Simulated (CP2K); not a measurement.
# Core excitations of 1,4-difluorobenzene

Where do the core excitations of 1,4-difluorobenzene lie (F K edge), and which settings decide that?

Calculated with CP2K 2026.2; linear-response TDDFT with core-valence separation, all-electron GAPW.

## 1. Starting point

Bond lengths: F1–C2 1.339 Å, C2–C3 1.393 Å, C3–C4 1.395 Å, C4–C5 1.393 Å, C5–F6 1.339 Å, C5–C7 1.393 Å, C2–C8 1.393 Å, C7–C8 1.395 Å, C3–H9 1.085 Å, C4–H10 1.085 Å, C7–H11 1.085 Å, C8–H12 1.085 Å. Angles: F1–C2–C3 119.4°, F1–C2–C8 119.4°, C3–C2–C8 121.1°, C2–C3–C4 119.4°, C2–C3–H9 119.7°, C4–C3–H9 120.8°, C3–C4–C5 119.4°, C3–C4–H10 120.8°, C5–C4–H10 119.7°, C4–C5–F6 119.4°, C4–C5–C7 121.1°, F6–C5–C7 119.4°, C5–C7–C8 119.4°, C5–C7–H11 119.7°.

## 2. Relaxing the start structure

The start structure is a rough guess, built from the bonding pattern.

Contents of run.inp:

```
&GLOBAL
  PROJECT mol
  RUN_TYPE GEO_OPT
  PRINT_LEVEL LOW
  PREFERRED_DIAG_LIBRARY SCALAPACK
&END GLOBAL
&MOTION
  &GEO_OPT
    OPTIMIZER BFGS
    MAX_ITER 60
    MAX_FORCE 6.0E-4
    MAX_DR 6.0E-3
    RMS_DR 3.0E-3
  &END GEO_OPT
&END MOTION
&FORCE_EVAL
  &DFT
    BASIS_SET_FILE_NAME BASIS_MOLOPT_UZH
    POTENTIAL_FILE_NAME POTENTIAL_UZH
    CHARGE 0
    &MGRID
      CUTOFF 320
      REL_CUTOFF 40
    &END MGRID
    &SCF
      EPS_SCF 1.0E-6
      MAX_SCF 60
    &END SCF
    &XC
      &XC_FUNCTIONAL PBE
      &END XC_FUNCTIONAL
    &END XC
  &END DFT
  &SUBSYS
    &CELL
      ABC 13 13 13
      PERIODIC XYZ
    &END CELL
    &TOPOLOGY
      &CENTER_COORDINATES
      &END CENTER_COORDINATES
    &END TOPOLOGY
    &COORD
      F     2.710800    0.195400   -0.126500
      C     1.376600    0.099200   -0.064200
      C     0.608000    1.259900   -0.025200
      C    -0.781700    1.159800    0.039600
      C    -1.376600   -0.099200    0.064200
      F    -2.710800   -0.195400    0.126500
      C    -0.608000   -1.259900    0.025200
      C     0.781700   -1.159800   -0.039600
      H     1.095600    2.229300   -0.045500
      H    -1.402800    2.049300    0.071100
      H    -1.095600   -2.229300    0.045500
      H     1.402800   -2.049300   -0.071100
    &END COORD
    &KIND F
      BASIS_SET TZV2P-MOLOPT-PBE-GTH-q7
      POTENTIAL GTH-PBE-q7
    &END KIND
    &KIND C
      BASIS_SET TZV2P-MOLOPT-PBE-GTH-q4
      POTENTIAL GTH-PBE-q4
    &END KIND
    &KIND H
      BASIS_SET TZV2P-MOLOPT-PBE-GTH-q1
      POTENTIAL GTH-PBE-q1
    &END KIND
  &END SUBSYS
&END FORCE_EVAL
```

Run with:

```console
$ OMP_NUM_THREADS=2 cp2k.psmp -i run.inp -o run.out
```

Numbers of over 12 decimals in the logs are rounded to 6 here.

The log of the run:

```text
 [... set-up and first SCF ...]
    14 DIIS/Diag.  0.39E-06    1.2     0.00000037       -84.9759596923 -2.15E-12
  *** SCF run converged in    14 steps ***
  Electronic density on regular grids:        -41.9999993932        0.0000006068
  Core density on regular grids:               41.9999999976       -0.0000000024
  Total charge density on r-space grids:        0.0000006044
  Total charge density g-space grids:           0.0000006044
  Overlap energy of the core charge distribution:               2.85315e-06
[...]
Total charge density on r-space grids:        0.0000043424
  Total charge density g-space grids:           0.0000043424
  Overlap energy of the core charge distribution:               2.75706e-06
  Self energy of the core charge distribution:               -214.322071
  Core Hamiltonian energy:                                     63.169485
  Hartree energy:                                              87.329932
  Exchange-correlation energy:                                -21.155384
  Total energy:                                               -84.978035
 ENERGY| Total FORCE_EVAL ( QS ) energy [hartree]            -84.978035
```

It took 2.8 min on 2 threads of Arm Neoverse V2, shared host; peak memory 1.2 GiB; 4.7 min of CPU time.

The optimisation converged. Bond lengths (Å): F1–C2 1.363, C2–C3 1.391, C2–C8 1.391, C3–C4 1.396, C4–C5 1.391, C5–F6 1.363, C5–C7 1.391, C7–C8 1.396, C–H 1.088.

## 3. F K edge, PBEh(45%), aug-cc-pVDZ

One atom of each bonding pattern is excited: F1 (bonded to C), counted 2 times.

Contents of run.inp:

```
&GLOBAL
  PROJECT mol
  RUN_TYPE ENERGY
  PRINT_LEVEL LOW
  PREFERRED_DIAG_LIBRARY SCALAPACK
&END GLOBAL
&FORCE_EVAL
  &DFT
    BASIS_SET_FILE_NAME EMSL_BASIS_SETS
    POTENTIAL_FILE_NAME POTENTIAL
    AUTO_BASIS RI_XAS MEDIUM
    CHARGE 0
    &MGRID
      CUTOFF 300
      REL_CUTOFF 50
      NGRIDS 5
    &END MGRID
    &QS
      METHOD GAPW
    &END QS
    &POISSON
      PERIODIC NONE
      PSOLVER WAVELET
    &END POISSON
    &SCF
      SCF_GUESS ATOMIC
      EPS_SCF 1.0E-07
      MAX_SCF 60
    &END SCF
    &XC
      &XC_FUNCTIONAL
        &HYB_GGA_XC_PBEH
          _BETA 0.45
        &END HYB_GGA_XC_PBEH
      &END XC_FUNCTIONAL
      &HF
        FRACTION 0.45
        &MEMORY
          MAX_MEMORY 6000
        &END MEMORY
      &END HF
    &END XC
    &XAS_TDP
      &DONOR_STATES
        DEFINE_EXCITED BY_INDEX
        ATOM_LIST 1
        STATE_TYPES 1s
        N_SEARCH 8
        LOCALIZE
      &END DONOR_STATES
      TAMM_DANCOFF T
      N_EXCITED 30
      GRID F 150 200
      &KERNEL
        RI_REGION 3
        &XC_FUNCTIONAL
          &HYB_GGA_XC_PBEH
            _BETA 0.45
          &END HYB_GGA_XC_PBEH
        &END XC_FUNCTIONAL
        &EXACT_EXCHANGE
          FRACTION 0.45
        &END EXACT_EXCHANGE
      &END KERNEL
    &END XAS_TDP
    &LOCALIZE
    &END LOCALIZE
  &END DFT
  &SUBSYS
    &CELL
      ABC 14 14 14
      PERIODIC NONE
    &END CELL
    &TOPOLOGY
      &CENTER_COORDINATES
      &END CENTER_COORDINATES
    &END TOPOLOGY
    &COORD
      F     2.715097    0.181087   -0.091245
      C     1.356180    0.091074   -0.046013
      C     0.614493    1.267410   -0.016051
      C    -0.777849    1.173674    0.031329
      C    -1.356180   -0.091074    0.046013
      F    -2.715097   -0.181087    0.091245
      C    -0.614493   -1.267410    0.016051
      C     0.777849   -1.173674   -0.031329
      H     1.121166    2.230602   -0.031632
      H    -1.410447    2.059062    0.057934
      H    -1.121166   -2.230602    0.031632
      H     1.410447   -2.059062   -0.057934
    &END COORD
    &KIND F
      BASIS_SET aug-cc-pVDZ
      POTENTIAL ALL
    &END KIND
    &KIND C
      BASIS_SET aug-cc-pVDZ
      POTENTIAL ALL
    &END KIND
    &KIND H
      BASIS_SET aug-cc-pVDZ
      POTENTIAL ALL
    &END KIND
  &END SUBSYS
&END FORCE_EVAL
```

The log of the run:

```text
[banner, memory and clock lines left out]
 [... set-up lines ...]
 [... banner ...]
 TOTAL NUMBERS AND MAXIMUM NUMBERS
  Total number of            - Atomic kinds:                                   3
                             - Atoms:                                         12
                             - Shell sets:                                    84
                             - Shells:                                        92
                             - Primitive Cartesian functions:                164
                             - Cartesian basis functions:                    236
                             - Spherical basis functions:                    220
  Maximum angular momentum of the orbital basis functions:                     2
 SCF PARAMETERS         Density guess:                                    ATOMIC
                        max_scf:                                              60
                        max_scf_history:                                       0
                        max_diis:                                              4
                        eps_scf:                                        1.00E-07
                        eps_scf_history:                                0.00E+00
                        eps_diis:                                       1.00E-01
                        eps_eigval:                                     1.00E-05
                        level_shift [a.u.]:                             0.000000
                        Mixing method:                           DIRECT_P_MIXING
                        No outer SCF
 Extrapolation method: initial_guess
 Number of electrons:                                                         58
 Number of occupied orbitals:                                                 29
 Number of molecular orbitals:                                                29
 Number of orbital functions:                                                220
 Number of independent orbital functions:                                    220
 SCF WAVEFUNCTION OPTIMIZATION
  Step     Update method      Time    Convergence         Total energy    Change
     1 P_Mix/Diag. 0.40E+00   19.2     2.92095783      -432.6045971274 -4.33E+02
     2 P_Mix/Diag. 0.40E+00    3.8     1.76263622      -431.4411872989  1.16E+00
     3 P_Mix/Diag. 0.40E+00    3.8     1.07312256      -430.9021636065  5.39E-01
     4 P_Mix/Diag. 0.40E+00    3.8     0.65525469      -430.6392546901  2.63E-01
     5 P_Mix/Diag. 0.40E+00    3.8     0.41430149      -430.5039979852  1.35E-01
     6 P_Mix/Diag. 0.40E+00    3.8     0.27273933      -430.4311887510  7.28E-02
     7 P_Mix/Diag. 0.40E+00    3.8     0.17846715      -430.3906080094  4.06E-02
     8 P_Mix/Diag. 0.40E+00    3.8     0.11617367      -430.3674197262  2.32E-02
     9 P_Mix/Diag. 0.40E+00    3.8     0.07529629      -430.3539426184  1.35E-02
    10 DIIS/Diag.  0.72E-03    3.8     0.05444249      -430.3460211566  7.92E-03
    11 DIIS/Diag.  0.34E-04    3.8     0.00005557      -430.3343948111  1.16E-02
    12 DIIS/Diag.  0.23E-04    3.8     0.00015954      -430.3343948157 -4.59E-09
    13 DIIS/Diag.  0.11E-04    3.8     0.00005655      -430.3343948170 -1.34E-09
    14 DIIS/Diag.  0.12E-05    3.8     0.00000179      -430.3343948174 -3.94E-10
    15 DIIS/Diag.  0.40E-06    3.8     0.00000184      -430.3343948174 -3.81E-12
    16 DIIS/Diag.  0.51E-06    3.8     0.00000028      -430.3343948174 -2.84E-13
    17 DIIS/Diag.  0.14E-06    3.8     0.00000010      -430.3343948174 -2.84E-13
    18 DIIS/Diag.  0.26E-07    3.8     0.00000002      -430.3343948174  5.68E-14
  *** SCF run converged in    18 steps ***
  Electronic density on regular grids:        -40.6811855092       17.3188144908
  Core density on regular grids:               58.0000000000        0.0000000000
  Hard and soft densities (Lebedev):         -277.2803022087     -259.9614894769
  Total Rho_soft + Rho1_hard - Rho1_soft      -57.9999982410
  Total charge density (r-space):               0.0000017590
  Total Rho_soft + Rho0_soft (g-space):         0.0000015212
  Overlap energy of the core charge distribution:               1.15303e-05
  Self energy of the core charge distribution:               -389.445155
  Core Hamiltonian energy:                                    -51.711147
  Hartree energy:                                             113.374967
  Exchange-correlation energy:                                -11.360164
  Hartree-Fock Exchange energy:                               -23.673887
  GAPW| Exc from hard and soft atomic rho1:                   -19.474729
  GAPW| local Eh = 1 center integrals:                        -48.044292
  Total energy:                                              -430.334395
  !===========================================================================!
  !                              XAS TDP                                      !
  !    Starting TDDFPT driven X-rays absorption spectroscopy calculations     !
  !===========================================================================!
  # Create and initialize the XAS_TDP environment
 LOCALIZE| The spread relative to a set of orbitals is computed
 LOCALIZE| Orbitals to be localized: Those with index between          1 and        8
 LOCALIZE| Spread defined by the Berry phase operator
 LOCALIZE| Optimal unitary transformation generated by Jacobi algorithm
  XAS_TDP| Reference calculation: Restricted Closed-Shell Kohn-Sham
  XAS_TDP| Tamm-Dancoff Approximation (TDA): On
  XAS_TDP| Transition Dipole Representation: VELOCITY
  XAS_TDP| EPS_PGF_XAS: 1.0E-05 (= EPS_PGF_ORB)
  XAS_TDP| EPS_FILTER: 1.0E-10
  XAS_TDP| Radial Grid(s) Info: Kind,  na,  nr
                                   F, 150, 200
  XAS_TDP| RI Region's Radius:  3.00 Ang
  XAS_TDP| XC Kernel Functional(s) used for the kernel:
 [... set-up lines ...]
  XAS_TDP| Exact Exchange Kernel: Yes
  EXACT_EXCHANGE| Scale: 0.450
  EXACT_EXCHANGE| Potential : Coulomb
  EXACT_EXCHANGE| EPS_SCREENING: 1.0E-08
  XAS_TDP| Overlap matrix occupation:  1.00
  # Localizing core orbitals for better identification
    Spread Functional     sum_in -w_i ln(|z_in|^2)    sum_in w_i(1-|z_in|^2)
                          sum_in w_i(1-|z_in|^2)/n
    Initial Spread (Berry) :               120.1469824407       69.8291732985
                                             8.7286466623
    Localization by iterative Jacobi rotation
    Localization  for spin   1 converged in      4 iterations
    Spread Functional     sum_in -w_i ln(|z_in|^2)    sum_in w_i(1-|z_in|^2)
                          sum_in w_i(1-|z_in|^2)/n
    Total Spread (Berry) :                   0.6742590175        0.6736799091
                                             0.0842099886
  # Diagonalize localized MOs wrt the KS matrix in the subspace of each excited
    atom for better donor state identification.
  # Assign the relevant subset of the    8  lowest energy MOs to excited atoms
                    Associated    Associated        Distance to   MO spread (Ang^2)
  Spin  MO index    atom index     atom kind    MO center (Ang)   -w_i ln(|z_ij|^2)
     1         1             1             F          7.449E-05           1.171E-02
  # Integrating the xc kernel on the atomic grids ...
      Excited atom, natoms in RI_REGION:
                 1                    6
  # Computing the RI 3-center Coulomb integrals ...
  # Computing the RI 3-center Exchange integrals for batch    1(/   1) of 1 atoms of kind: F
  # Start of calculations for donor state of type 1s for atom   1 of kind F
    The following localized MO(s) have been associated with the donor state(s)
    based on the overlap with the components of a minimal STO basis:
                                             Spin   MO index     overlap(sum)
                                                1          1          0.99734
    The next best overlap for spin 1 is 0.00000 for MO with index    1
    Mulliken population analysis retricted to the associated MO(s) yields:
                                                  Spin  MO index     charge
                                                     1         1      0.998
    Calculations done:
    First singlet XAS excitation energy (eV):                683.557308
  !===========================================================================!
  !     End of TDDFPT driven X-rays absorption spectroscopy calculations      !
  !===========================================================================!
 ENERGY| Total FORCE_EVAL ( QS ) energy [hartree]           -430.334395
```

Elapsed: 90 s, on 2 threads; peak memory 2.6 GiB; 2.6 min of CPU time.

220 basis functions. The leading line of an atom is its first one with 35 % of the strongest within 2.5 eV of its lowest line over the strength cut. The first lines with a strength over 0.0015, states within 0.01 eV together:

```
                     atom  energy (eV)  states  strength, one atom
F1 (bonded to C), 2 alike       683.56       1              0.0069
                                683.69       1              0.0289
                                684.69       1              0.0045
                                685.74       1              0.0029
                                686.28       1              0.0024
                                686.38       1              0.0051
                                687.43       1              0.0031
```

On this uncorrected scale the thresholds (GW2X ionisation energy less its shift, from the run below) lie at F1 686.3 eV; lines above them are discretised continuum.

Broadened with Gaussians of full width 0.5 eV, alike atoms added (oscillator strength per eV; rows of zeros left out):

```csv
E (eV),sum
683.00,0.001
683.25,0.023
683.50,0.099
683.75,0.121
684.00,0.040
684.25,0.005
684.50,0.011
684.75,0.016
685.00,0.007
685.25,0.004
685.50,0.009
685.75,0.013
686.00,0.016
686.25,0.030
686.50,0.023
686.75,0.005
687.00,0.003
687.25,0.012
687.50,0.015
687.75,0.005
688.00,0.001
688.25,0.005
688.50,0.012
688.75,0.015
689.00,0.008
689.25,0.003
689.50,0.003
689.75,0.006
690.00,0.025
690.25,0.034
690.50,0.013
690.75,0.001
```

## 4. GW2X correction, F K edge

Changed: GW2X switched on. The orbitals of the earlier run with this functional and basis are copied in, so most of the SCF is skipped.

run.inp: that of step 3 with these lines changed.

```diff
@@ -25,3 +25,3 @@
     &SCF
-      SCF_GUESS ATOMIC
+      SCF_GUESS RESTART
       EPS_SCF 1.0E-07
@@ -64,2 +64,4 @@
       &END KERNEL
+      &GW2X
+      &END GW2X
     &END XAS_TDP
```

The log of the run:

```text
 [... SCF ...]
 Total energy:                                              -430.334395
 [...]
  # Start of calculations for donor state of type 1s for atom   1 of kind F
    The following localized MO(s) have been associated with the donor state(s)
    based on the overlap with the components of a minimal STO basis:
                                             Spin   MO index     overlap(sum)
                                                1          1          0.99734
    The next best overlap for spin 1 is 0.00000 for MO with index    1
    Mulliken population analysis retricted to the associated MO(s) yields:
                                                  Spin  MO index     charge
                                                     1         1      0.998
    - GW2X correction for donor MO with spin  1 and MO index    1:
                             iteration                convergence (eV)
                                     1                       19.082548
                                     2                        4.829202
                                     3                        0.107123
                                     4                        0.000044
      Final GW2X shift for this donor MO (eV):   6.270553
    Calculations done:
    First singlet XAS excitation energy (eV):                689.827862
    Ionization potentials for XPS (GW2X):                    692.550783
  !===========================================================================!
  !     End of TDDFPT driven X-rays absorption spectroscopy calculations      !
  !===========================================================================!
 ENERGY| Total FORCE_EVAL ( QS ) energy [hartree]           -428.434253
```

Run time: 28 s. Hardware: 2 threads; peak memory 2.7 GiB.

The closing ENERGY line (-428.434 Ha) differs from the SCF total energy (-430.334 Ha); it is printed after the GW2X step and isn't used here.

Against PBEh(45%) in aug-cc-pVDZ, the leading line moves by +6.27 eV, to 689.96 eV.

| atom | GW2X shift (eV) | core ionisation energy (eV) | leading line (eV) | term value (eV) |
| --- | --- | --- | --- | --- |
| F1 | 6.27 | 692.55 | 689.96 | 2.59 |

## 5. Another functional, F K edge

Changed: functional from PBEh(45%) to BHandHLYP.

run.inp: that of step 3 with these lines changed.

```diff
@@ -31,8 +31,7 @@
       &XC_FUNCTIONAL
-        &HYB_GGA_XC_PBEH
-          _BETA 0.45
-        &END HYB_GGA_XC_PBEH
+        &HYB_GGA_XC_BHANDHLYP
+        &END HYB_GGA_XC_BHANDHLYP
       &END XC_FUNCTIONAL
       &HF
-        FRACTION 0.45
+        FRACTION 0.5
         &MEMORY
@@ -56,8 +55,7 @@
         &XC_FUNCTIONAL
-          &HYB_GGA_XC_PBEH
-            _BETA 0.45
-          &END HYB_GGA_XC_PBEH
+          &HYB_GGA_XC_BHANDHLYP
+          &END HYB_GGA_XC_BHANDHLYP
         &END XC_FUNCTIONAL
         &EXACT_EXCHANGE
-          FRACTION 0.45
+          FRACTION 0.5
         &END EXACT_EXCHANGE
```

The log of the run:

```text
 [... SCF ...]
 Total energy:                                              -430.557234
 [...]
  # Start of calculations for donor state of type 1s for atom   1 of kind F
    The following localized MO(s) have been associated with the donor state(s)
    based on the overlap with the components of a minimal STO basis:
                                             Spin   MO index     overlap(sum)
                                                1          1          0.99738
    The next best overlap for spin 1 is 0.00000 for MO with index    1
    Mulliken population analysis retricted to the associated MO(s) yields:
                                                  Spin  MO index     charge
                                                     1         1      0.998
    Calculations done:
    First singlet XAS excitation energy (eV):                686.449714
  !===========================================================================!
  !     End of TDDFPT driven X-rays absorption spectroscopy calculations      !
  !===========================================================================!
 ENERGY| Total FORCE_EVAL ( QS ) energy [hartree]           -430.557234
```

It took 88 s on 2 threads; peak memory 2.6 GiB; 2.6 min of CPU time.

For F1 the rule picks another line of the list in the two runs, so no shift is given.

[end of part 1 of 2]

[Banner, clock and machine lines of the logs are left out without a mark of their own.]

[Logs are printed without paths, hosts, clocks, repeated set-up lines and the standing remarks that a program may print on its own settings, such as how far it seeks lower states.]

[Hosts, paths, dates, database ids (printed as entryN), source tags and the programs' standing remarks are cut or masked in the printed files.]
